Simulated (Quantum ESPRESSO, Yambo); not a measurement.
# PtSeS (1T monolayer (Janus)): G0W0 with Yambo, start to end, part 3 of 3

How does a plane-wave GW calculation on PtSeS (1T monolayer (Janus)) run from the first input to the gap?

Quantum ESPRESSO 7.5 and Yambo 5.3.0; PBE and many-body steps on it, plane waves. Known limits of the many-body steps: not at the basis limit; no spin polarisation; d states lean on the start; no spin-orbit coupling.

So far. Step 3 (Bands along the symmetry lines): The gap is 1.502 eV, −0.003 eV from the run before at this level. Step 4 (Empty states on the mesh, 6×6×1 mesh, 73 bands): On this mesh the gap is 1.684 eV. The earlier step found 1.505 eV, so this mesh misses an edge.

## 6. Screening and self-energy, 6×6×1 mesh, 73 bands, screening to 74.8 eV

G0W0 replaces the xc potential by the self-energy, built once from these orbitals. Only a window of levels is corrected, while the sums run over the empty bands that the input names.

This step: G0W0 on PBE, plane waves, norm-conserving pseudopotentials.

File gw1.in:

```
HF_and_locXC
gw0
dyson
ppa
em1d
rim_cut
rim_w
RandQpts= 3000000
RandGvec= 100 RL
CUTGeo= "slab z"
RandGvecW= 9 RL
EXXRLvcs= 104 Ry
VXCRLvcs= 416 Ry
Chimod= "HARTREE"
% BndsRnXp
 1 | 73 |
%
NGsBlkXp= 5.5 Ry
% LongDrXp
 1 | 1 | 0 |
%
% GbndRnge
 1 | 73 |
%
DysSolver= "n"
ExtendOut
PPAPntXp= 27.21138 eV
% QPkrange
 1 | 7 | 15 | 29 |
%
```

Command:

```console
> OMP_NUM_THREADS=1 mpirun -n 4 yambo -F gw1.in -J gw1 -C gw1 > gw1.log
```

Log:

```text
 Yambo, version 5.3.0

 [02] CORE Variables Setup
 =========================

  [... cell, symmetries and grids as in the set-up ...]

  [02.05] Energies & Occupations
  ==============================

  [X] === General ===
  [X] Electronic Temperature                        :  0.000000  0.000000 [eV K]
  [X] Bosonic    Temperature                        :  0.000000  0.000000 [eV K]
  [X] Finite Temperature mode                       : no
  [X] El. density                                   :  0.27584E+24 [cm-3]
  [X] Fermi Level                                   : -0.075448 [eV]

  [X] === Gaps and Widths ===
  [X] Conduction Band Min                           :  1.684395 [eV]
  [X] Valence Band Max                              :  0.000000 [eV]
  [X] Filled Bands                                  :  24
  [X] Empty Bands                                   :   25   73
  [X] Direct Gap                                    :  1.804681 [eV]
  [X] Direct Gap localized at k                     :  2
  [X] Indirect Gap                                  :  1.684395 [eV]
  [X] Indirect Gap between kpts                     :   5   7
  [X] Last valence band width                       :  1.320086 [eV]
  [X] 1st conduction band width                     :  1.355460 [eV]

 [03] Transferred momenta grid and indexing
 ==========================================

 IBZ Q-points                                      :   7
 BZ  Q-points                                      :   36

 K/Q-points units:
 rlu = crystal or reduced units; cc = cartesian coordinates; iku = interal k-units

 Q [1]          [rlu]:  0.000000  0.000000  0.000000
 Q [2]          [rlu]:  0.30615E-17  0.16667       0.0000
 Q [3]          [rlu]:  0.61230E-17  0.33333       0.0000
 Q [4]          [rlu]: -0.91846E-17 -0.50000       0.0000
 Q [5]          [rlu]:  0.166667  0.166667  0.000000
 Q [6]          [rlu]:  0.166667  0.333333  0.000000
 Q [7]          [rlu]:  0.333333  0.333333  0.000000

 [04] Coloumb potential Random Integration (RIM)
 ===============================================

 Performing RIM of v_slab

  [04.01] RIM initialization
  ==========================

  * Diagonal components only detected *

  8 x (sBL volume)        :  0.046940 [a.u.]
  sBZ random points       :  3000000
  Points outside the sBZ  :  24001124
  RL volume               :  0.211232 [a.u.]
  Integrated volume       :  0.211222 [a.u.]

  [04.02] RIM integrals
  =====================

  Gamma point sphere radius             :  0.041051 [a.u.]
  Points outside the sphere             :  2398760
  [Int_sBZ(q=0) 1/q^2]*(Vol_sBZ)^(-1/3) =:  7.523175
                                 should be <:  7.795600

  Summary of Coulomb integrals for non-metallic bands |Q|[au] RIM/Bare

  Q [1] 0.100000E-4 0.965054 * Q [2] 0.174831 1.013146
  Q [5] 0.302816 1.028739 * Q [3] 0.349662 1.025894
  Q [6] 0.462559 1.018154 * Q [4] 0.524493 1.015091
  Q [7] 0.605632 1.011305
  Non-periodic chartesian directions : none
  Optical renormalization            :  28.34589 [au]
  Polarizability dimension           : length

 [05] Coloumb potential CutOffslab
 =================================

 Cut directionsZ
 Slab Cutoff:Z
 Symmetry test passed : yes

 [06] Dipoles
 ============

  [06.01] Setup: observables and procedures
  =========================================

  [WARNING] [x,Vnl] slows the Dipoles computation. To neglect it rename the ns.kb_pp file

 [07] Dynamic Dielectric Matrix (PPA)
 ====================================

 [WR./gw1//ndb.pp]---------------------------------------------------------------
  Brillouin Zone Q/K grids (IBZ/BZ)                :    7   36    7   36
  RL vectors                                       :  24571 [WF]
  Coulomb cutoff potential                         : slab z
  Electronic Temperature                           :  0.000000 [K]
  Bosonic    Temperature                           :  0.000000 [K]
  PPA    diel. fun.  energies                      : Perdew, Burke & Ernzerhof(X)+Perdew, Burke & Ernzerhof(C)
  wavefunctions                                    : Perdew, Burke & Ernzerhof(X)+Perdew, Burke & Ernzerhof(C)
  Global Gauge                                     : length
  X matrix size                                    :  305
  X band range                                     :    1   73
  X e/h energy range                               : -1.000000 -1.000000 [eV]
  X Time ordering                                  : R
  X Hxc Kernel                                     : HARTREE
  X Drude frequency                                :  0.000000  0.000000
  X poles                                          :  100.0000 [o/o]
  RL vectors in the sum                            :  24571
  [r,Vnl] included                                 : yes
  Field direction                                  :  0.707107E-5  0.707107E-5   0.00000
  BZ energy Double Grid                            : no
  BZ energy DbGd points                            : 0
  BZ Q point size factor                           : -1.000000
  X Optical Averaged directions                    : none

 [08] Local Exchange-Correlation + Non-Local Fock
 ================================================

 [VXC] Plane waves :  168305
 [EXS] Plane waves :  21009

 QP @ state[ 1 ] K range:   1   7
 QP @ state[ 1 ] b range:  15  29

 [xc] Functional : Perdew, Burke & Ernzerhof(X)+Perdew, Burke & Ernzerhof(C)
 [xc] LIBXC used to calculate xc functional
  PP Number of Atomic Species                      :  3
  NLCC RL compoments                               :  168305
  PP Number of Atomic Species                      :  3
  NLCC RL compoments                               :  168305

 [xc] E_xc :  -39.10072 [Ha]
      E_xc :  -78.20144 [Ry]

  Local XC kind (lXC) : Perdew, Burke & Ernzerhof(X)+Perdew, Burke & Ernzerhof(C)
  Non-Local XC kind (nlXC) : Hartree-Fock

  Corrections @ K [1] :  [eV]
 <15|nlXC|15> = -21.95195  0.74064E-17 <15|lXC|15> = -14.68001  0.94408E-16
 <16|nlXC|16> = -22.00840 -0.23347E-17 <16|lXC|16> = -17.62597  0.94408E-16
 <17|nlXC|17> = -22.00838  0.99343E-17 <17|lXC|17> = -17.62596 -0.37763E-15
 <18|nlXC|18> = -20.19348 -0.34238E-17 <18|lXC|18> = -14.99741 -0.11801E-16
 <19|nlXC|19> = -24.85606 -0.21966E-16 <19|lXC|19> = -20.06862 -0.37763E-15
 <20|nlXC|20> = -24.85599 -0.41260E-17 <20|lXC|20> = -20.06856  0.37763E-15
 <21|nlXC|21> = -20.49026 -0.12143E-16 <21|lXC|21> = -17.00008  0.000000
 <22|nlXC|22> = -15.89264 -0.11090E-16 <22|lXC|22> = -13.34865  0.18882E-15
 <23|nlXC|23> = -16.23464  0.43111E-17 <23|lXC|23> = -14.42643 -0.18882E-15
 <24|nlXC|24> = -16.23463 -0.62665E-17 <24|lXC|24> = -14.42642  0.000000
[...]
Corrections @ K [2] :  [eV]
[...]
Corrections @ K [3] :  [eV]
[...]
Corrections @ K [4] :  [eV]
[...]
Corrections @ K [5] :  [eV]
[...]
Corrections @ K [6] :  [eV]
[...]
Corrections @ K [7] :  [eV]
[...]
<25|nlXC|25> = -12.76672  0.24200E-18 <25|lXC|25> = -16.25905  0.59005E-16
 <26|nlXC|26> = -12.94527  0.15320E-17 <26|lXC|26> = -16.66238  0.18882E-15
 <27|nlXC|27> = -7.249067 -0.10668E-18 <27|lXC|27> = -12.37827 -0.14161E-15
 <28|nlXC|28> = -3.545213  0.53112E-18 <28|lXC|28> = -7.523016 -0.47204E-16
 <29|nlXC|29> = -3.926966  0.45479E-18 <29|lXC|29> = -8.118827  0.23602E-16

  [08.01] Hartree-Fock occupations report
  =======================================

  [Hartree-Fock] === General ===
  [Hartree-Fock] Electronic Temperature             :  0.000000  0.000000 [eV K]
  [Hartree-Fock] Bosonic    Temperature             :  0.000000  0.000000 [eV K]
  [Hartree-Fock] Finite Temperature mode            : no
  [Hartree-Fock] El. density                        :  0.27584E+24 [cm-3]
  [Hartree-Fock] Fermi Level                        : -0.075448 [eV]

  [Hartree-Fock] === Gaps and Widths ===
  [Hartree-Fock] Conduction Band Min                :  4.966916 [eV]
  [Hartree-Fock] Valence Band Max                   : -1.966245 [eV]
  [Hartree-Fock] Filled Bands                       :  24
  [Hartree-Fock] Empty Bands                        :   25   73
  [Hartree-Fock] Direct Gap                         :  7.548895 [eV]
  [Hartree-Fock] Direct Gap localized at k          :  2
  [Hartree-Fock] Indirect Gap                       :  6.933161 [eV]
  [Hartree-Fock] Indirect Gap between kpts          :  1  2
  [Hartree-Fock] Last valence band width            :  2.449410 [eV]
  [Hartree-Fock] 1st conduction band width          :  1.806753 [eV]

 [09] Dyson equation: Newton solver
 ==================================

  [09.01] RIM-W interpolation
  ===========================

  [WARNING] RIM-W works only for 2D semiconductors with slab cutoff
  Found compatible q grid: 2D
  q_min[ 1 ]:  0.16667      0.42445E-12   0.0000     [rlu]
   0.166667  0.083333  0.000000 [iku]
  q_min[ 2 ]:  0.30615E-17  0.16667       0.0000     [rlu]
  -0.15775E-10  0.16667       0.0000     [iku]
  G-vectors :   9
  G-vectors loaded:   63
  Number of interpolated frequencies:  2

  Evaluating coefficients q = 0
  Evaluating coefficients q = 0

  [09.02] RIM-W integrals
  =======================

  8 x (sBL volume)        :  0.046940 [a.u.]
  sBZ random points       :  3000000
  Points outside the sBZ  :  24001124
  RL volume               :  0.211232 [a.u.]
  Integrated volume       :  0.211222 [a.u.]

  [09.03] RIM integrals
  =====================

  Comparison between head Wc = W - v averages: < Wc > [au] RIM-W/RIM

   < -Wc [Q = 1] > 0.372258E-1 0.514418E-4 * < -Wc [Q = 2] > 0.005617 0.005434
   < -Wc [Q = 3] > 0.101392E-2 0.993330E-3 * < -Wc [Q = 4] > 0.338210E-3 0.334559E-3
   < -Wc [Q = 5] > 0.001487 0.001452 * < -Wc [Q = 6] > 0.477737E-3 0.471890E-3
   < -Wc [Q = 7] > 0.218714E-3 0.216262E-3

  Comparison between head Wc = W - v averages: < Wc > [au] RIM-W/RIM

   < -Wc [G = 1,G`=0] > 0.372258E-1 0.514418E-4 * < -Wc [G = 2,G`=0] >-0.002174 0.000000
   < -Wc [G = 3,G`=0] >-0.002174 0.000000 * < -Wc [G = 4,G`=0] > 0.267142E-4  0.00000
   < -Wc [G = 5,G`=0] > 0.266732E-4  0.00000 * < -Wc [G = 6,G`=0] > 0.128758E-3  0.00000
   < -Wc [G = 7,G`=0] > 0.128794E-3  0.00000 * < -Wc [G = 8,G`=0] >-0.284345E-4  0.00000
   < -Wc [G = 9,G`=0] >-0.284347E-4  0.00000

 [10] G0W0 (W PPA)
 =================

 [  GW  ] Bands range     :    1   73
 [GW/PPA] G damping       :  0.100000 [eV]

 QP @ state[ 1 ] K range:   1   7
 QP @ state[ 1 ] b range:  15  29

  Sc/G bands                                       :    1   73
  Sc/G damping                                     :  0.100000 ev
  Sc bands terminator                              : no
  Sx RL components                                 :  21009

  QP @ state[ 1 ] K range                          :   1   7
  QP @ state[ 1 ] b range                          :  15  29
  GF energies kind                                 : Perdew, Burke & Ernzerhof(X)+Perdew, Burke & Ernzerhof(C)
  GF WF`s kind                                     : Perdew, Burke & Ernzerhof(X)+Perdew, Burke & Ernzerhof(C)
  Xs energies kind                                 : Perdew, Burke & Ernzerhof(X)+Perdew, Burke & Ernzerhof(C)
  Xs WF`s kind                                     : Perdew, Burke & Ernzerhof(X)+Perdew, Burke & Ernzerhof(C)

 [14] Game Over & Game summary
```

Hardware: 4 MPI ranks of Arm Neoverse V1, shared host.

Numbers from this step:

- G0W0 gap on the mesh: 2.873 eV
- starting gap on the mesh: 1.684 eV
- k of the valence top: 0, 0.1667, 0
- k of the conduction bottom: 0.3333, 0.3333, 0
- least direct G0W0 gap on the computed points: 2.968 eV
- Z at the valence top: 0.7375
- Z at the conduction bottom: 0.7421

The gap on the mesh goes from 1.68 eV to 2.87 eV, a correction of +1.19 eV. The start differs from the 1.50 eV found before because the two sample other k points.

Limits: finite bands, cutoff and mesh; no spin polarisation; d states lean on the start; no spin-orbit coupling. v1 is the top filled band, c1 the lowest empty one. Levels before and after the correction, in eV, zero at the valence-band top of each column:

```
           conduction bottom  valence top
Kohn-Sham               1.68         0.00
     G0W0               2.87         0.00
```

```
                        level  energy (eV)
Kohn-Sham      (0 0.167 0) v3       -0.387
Kohn-Sham      (0 0.167 0) v2       -0.169
Kohn-Sham      (0 0.167 0) v1       -0.005
Kohn-Sham      (0 0.167 0) c1        1.800
Kohn-Sham      (0 0.167 0) c2        2.716
Kohn-Sham      (0 0.167 0) c3        5.296
Kohn-Sham  (0.333 0.333 0) v3       -2.103
Kohn-Sham  (0.333 0.333 0) v2       -0.996
Kohn-Sham  (0.333 0.333 0) v1       -0.735
Kohn-Sham  (0.333 0.333 0) c1        1.684
Kohn-Sham  (0.333 0.333 0) c2        2.156
Kohn-Sham  (0.333 0.333 0) c3        6.373
     G0W0      (0 0.167 0) v3       -0.473
     G0W0      (0 0.167 0) v2       -0.134
     G0W0      (0 0.167 0) v1        0.000
     G0W0      (0 0.167 0) c1        2.968
     G0W0      (0 0.167 0) c2        4.029
     G0W0      (0 0.167 0) c3        5.340
     G0W0  (0.333 0.333 0) v3       -2.223
     G0W0  (0.333 0.333 0) v2       -0.846
     G0W0  (0.333 0.333 0) v1       -0.603
     G0W0  (0.333 0.333 0) c1        2.873
     G0W0  (0.333 0.333 0) c2        3.403
     G0W0  (0.333 0.333 0) c3        7.791
```

## 7. Where the time went

Times are wall times on the hardware named with each run, good to a factor of about two.

```
                          step    time  memory (GiB)
                  ground state    45 s          0.85
bands along the symmetry lines    26 s          0.65
      empty states on the mesh    29 s          0.97
```

## 8. What came out

```yaml
pbe_gap: 1.50 eV, indirect
g0w0_gap_on_the_mesh: 2.87 eV
g0w0_gap_over_the_zone_rigid_shift: 2.69 eV
gw_settings: 6×6×1 mesh, 73 bands, screening to 74.8 eV, Godby-Needs plasmon pole
known_limits: not at the basis limit; no spin polarisation; d states lean on the start; no spin-orbit coupling
```

What this shows: G0W0 moves the gap on the mesh from 1.68 eV to 2.87 eV (+1.19 eV), with Z of 0.74 and 0.74 at the edges. The mesh misses the band edges by 0.18 eV in all; a rigid shift gives 2.69 eV for the zone. The dearest step here is «screening and self-energy». Bands and cutoff are finite, so the gap is not at the basis limit. The miss can reach some tenths of an eV and take either sign; the mesh is an error of its own. A denser mesh or path gives a starting gap of 1.50 eV: the GW mesh misses a band edge, so its gaps are not the fundamental one. The runs have no spin polarisation. For a closed low-spin shell that is the natural state; where a d or f shell is open it is a constraint, and the gap is then not the crystal's own. With d states at the gap, one-shot GW leans hard on its start. The many-body steps are scalar-relativistic: spin-orbit coupling is not in them.

[Paths, hosts, dates, memory and timing lines, banners, echoed tables and standing remarks are left out of the program output.]

[Logs are printed without paths, hosts, clocks, repeated set-up lines and the standing remarks that a program may print on its own settings, such as how far it seeks lower states.]

[Runs of the session that timed out or met a known fault of the program may be left out.]

[Hosts, paths, dates, database ids (printed as entryN), source tags and the programs' standing remarks are cut or masked in the printed files.]
